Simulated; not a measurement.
# Calculated records

```cif
data_gese
_symmetry_space_group_name_H-M 'P 1'
_symmetry_Int_Tables_number 1
_cell_length_a 4.2552
_cell_length_b 3.9433
_cell_length_c 32.2362
_cell_angle_alpha 90.000
_cell_angle_beta 90.000
_cell_angle_gamma 90.000
_cell_volume 540.91
loop_
_atom_site_label
_atom_site_type_symbol
_atom_site_fract_x
_atom_site_fract_y
_atom_site_fract_z
_atom_site_occupancy
Ge1 Ge 0.04665 0.00000 0.28205 1
Se2 Se 0.45486 0.50000 0.27919 1
Se3 Se 0.95935 0.00000 0.36139 1
Ge4 Ge 0.53994 0.50000 0.35927 1
Ge5 Ge 0.04428 0.00000 0.46004 1
Se6 Se 0.45492 0.50000 0.45822 1
Se7 Se 0.95492 0.00000 0.54178 1
Ge8 Ge 0.54428 0.50000 0.53996 1
Ge9 Ge 0.03994 0.00000 0.64073 1
Se10 Se 0.45935 0.50000 0.63861 1
Se11 Se 0.95486 0.00000 0.72081 1
Ge12 Ge 0.54665 0.50000 0.71795 1
_calc_subject '3-layer puckered GeSe (AA) in a perpendicular field'
_calc_method 'plane-wave DFT, PBE-D3(BJ), built-in PAW (and 1 further level or step)'
_calc_program 'unnamed code'
_calc_settings_of_one_run 'cutoff 420 eV, 10×12×1 k-mesh, Fermi-Dirac occupations, smearing width 0.02585 eV, 3 layers, stack 3-layer puckered GeSe (AA), PAW set soft 2'
_calc_cost '12 runs, 55 min in all on 4 threads of Arm Neoverse V1, shared host (the runs of this entry)'
_calc_notes 'The program’s warnings: dispersion switch in reach and xc potential rough in thin density. Semilocal functionals give gaps that are too small, and excitons are not included. Spin-orbit coupling is left out.'
_calc_gap_without_field '0.842 eV'
_calc_ionisation_energy_upper_face '4.59 eV'
_calc_electron_affinity_upper_face '3.74 eV'
_calc_equivalent_conductor_thickness_atoms_held '16.1 Å'
```

[Logs are printed without paths, hosts, clocks, repeated set-up lines and the standing remarks that a program may print on its own settings, such as how far it seeks lower states.]

[Hosts, paths, dates, database ids (printed as entryN), source tags and the programs' standing remarks are cut or masked in the printed files.]

[Maps of the electrostatic potential energy from the program leave out the sawtooth potential of an applied field or a dipole correction, so their vacuum need not be flat; planar profiles and work functions include it.]
